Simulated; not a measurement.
## HfSeS (2H monolayer (Janus)): the G0W0 gap against the k mesh

Aim: the G0W0 gap of HfSeS (2H monolayer (Janus)) on a series of meshes, at fixed bands and cutoff.

Calculated with an electronic-structure code; G0W0 on PBE, plane waves, PAW.

Most raw output is cut from this account.

## 1. The starting structure

The cell holds 3 atoms: 1 Hf, 1 S and 1 Se. Cell: a = 3.612 Å, b = 3.612 Å, c = 29.700 Å, α = 90.0°, β = 90.0°, γ = 120.0°. Vacuum lies along c.

The structure was relaxed with PBE. The runs that relaxed it are not among those shown. Spin-orbit coupling is left out unless a step names it. The default PAW set here is soft_2. Its files were made with PBE. The Coulomb interaction is cut off across the vacuum.

## 2. The 3×3×1 mesh

G0W0 replaces the xc potential by the self-energy, built once from these orbitals. Only a window of levels is corrected, while the sums run over the empty bands that the input names.

Input file input.yaml:

```yaml
crystal:
  lattice:
    - [3.6118095784, 0.0, 0.0]
    - [-1.8059047892, 3.1279188485, 0.0]
    - [0.0, 0.0, 29.7]
  atoms:
    - { symbol: Hf, position: [0.3333333333, 0.6666666667, 0.5039189621] }
    - { symbol: S, position: [0.6666666667, 0.3333333333, 0.5545646135] }
    - { symbol: Se, position: [0.6666666667, 0.3333333333, 0.4454353865] }
  periodic: [true, true, false]
kpoints:
  mp_grid: { grid: [3, 3, 1] }
hamiltonian:
  xc: pbe
scf:
  occupations: { method: fixed }
gw:
  n_empty_bands: 207
  ecut_chi: 42.0
  qp_bands: [v2, c2]
  qp_kpoints: band_edges
  screening: { model: contour_deformation }
```

Launch:

```bash
$ dft run input.yaml --threads 8 --pin off --max-ram 13824MiB --backend cpu --events-out ev --progress --plain --runs-dir out
```

The job ended after 11 s (8 threads of Arm Neoverse V1, shared host; peak memory 1.5 GiB).

This step gave:

- bands summed: 231
- plane waves in the screening matrix: 181
- q-points in the mesh: 9
- G0W0 gap on the mesh: 1.698 eV
- k of the valence top: 0, 0, 0
- k of the conduction bottom: 0, 0.3333, 0
- starting gap on the mesh: 1.096 eV
- Z at the valence top: 0.6906
- Z at the conduction bottom: 0.6980
- least direct G0W0 gap on the computed points: 2.091 eV

The gap on the mesh goes from 1.10 eV to 1.70 eV, a correction of +0.60 eV. Between the two edge states, bare exchange in place of the xc potential would open the gap by 6.64 eV, and correlation takes back 6.04 eV.

## 3. The 6×6×1 mesh

A second mesh at equal bands and cutoff isolates the sampling error.

Changes to input.yaml since step 2:

```diff
@@ -11,3 +11,3 @@
 kpoints:
-  mp_grid: { grid: [3, 3, 1] }
+  mp_grid: { grid: [6, 6, 1] }
 hamiltonian:
```

Run time: 39 s. Hardware: 8 threads; peak memory 3.1 GiB.

This step gave:

- bands summed: 231
- plane waves in the screening matrix: 181
- q-points in the mesh: 36
- G0W0 gap on the mesh: 1.802 eV
- k of the valence top: 0, 0, 0
- k of the conduction bottom: 0, -0.5, 0
- starting gap on the mesh: 1.015 eV
- Z at the valence top: 0.7110
- Z at the conduction bottom: 0.7205
- least direct G0W0 gap on the computed points: 2.242 eV

Against the run with 3×3×1 mesh, 207 empty bands, screening to 42 eV, the gap moves by +0.10 eV, while the start moved by −0.08 eV. A band edge is found at another k point on this mesh.

## 4. The 9×9×1 mesh

Changes to input.yaml since step 3:

```diff
@@ -11,3 +11,3 @@
 kpoints:
-  mp_grid: { grid: [6, 6, 1] }
+  mp_grid: { grid: [9, 9, 1] }
 hamiltonian:
```

Wall time 2.3 min (8 threads); peak memory 3.3 GiB; 17 min of CPU time.

This step gave:

```
bands summed                                 : 231
plane waves in the screening matrix          : 181
G0W0 gap on the mesh                         : 1.854 eV
k of the valence top                         : 0, 0, 0
k of the conduction bottom                   : 0, 0.4444, 0
starting gap on the mesh                     : 0.9858 eV
least direct G0W0 gap on the computed points : 2.297 eV
```

Against the run with 6×6×1 mesh, 207 empty bands, screening to 42 eV, the gap moves by +0.05 eV, while the start moved by −0.03 eV. A band edge is found at another k point on this mesh.

## 5. The meshes together

Times are wall times on 8 threads of Arm Neoverse V1, shared host, good to a factor of about two.

```csv
mesh,points,irreducible,start (eV),G0W0 (eV),shift (eV),mean of 1 + 4πα/V (set by the cell height),time
3×3×1,9,3,1.096,1.698,+0.601,2.97,11 s
6×6×1,36,7,1.015,1.802,+0.787,2.51,39 s
9×9×1,81,12,0.986,1.854,+0.869,2.37,2.3 min
```

## 6. Summary of results

| Item | Value |
| --- | --- |
| 3×3×1 | 1.698 eV (shift +0.601) |
| 6×6×1 | 1.802 eV (shift +0.787) |
| 9×9×1 | 1.854 eV (shift +0.869) |
| settings | PBE start, 207 empty bands, 42 eV |

**Reading.** The shift is +0.60 eV on 3×3×1 and +0.87 eV on 9×9×1. On 9×9×1 the edges lie at Γ and (0.000, 0.444, 0.000), on 6×6×1 at Γ and (0.000, 0.500, 0.000), so these two shifts belong to different pairs of states. The mean of 1 + 4πα/V (set by the cell height) ranges from 2.37 to 2.97 and ends at 2.37; the coarsest mesh overstates it. On 9×9×1 the states that bound the G0W0 gap lie 1.002 eV apart in the start, so part of the shift is a change of edge. The starting gap changes too, by 0.11 eV, since the meshes hold different points and converge the density differently. From 9 to 81 points the time grows 13-fold. Bands and cutoff are modest here, so the values stand off the basis limit. The mesh in the plane is coarse for a sheet; gap and any exciton binding can still move on denser ones. The many-body steps are scalar-relativistic: spin-orbit coupling is not in them.

[Paths, hosts, dates, memory and timing lines, banners, echoed tables and standing remarks are left out of the program output.]

[Logs are printed without paths, hosts, clocks, repeated set-up lines and the standing remarks that a program may print on its own settings, such as how far it seeks lower states.]

[Runs of the session that timed out or met a known fault of the program may be left out.]

[Cells called generated may have been cut or substituted from an entry of the Crystallography Open Database or the Materials Project.]

[Hosts, paths, dates, database ids (printed as entryN), source tags and the programs' standing remarks are cut or masked in the printed files.]
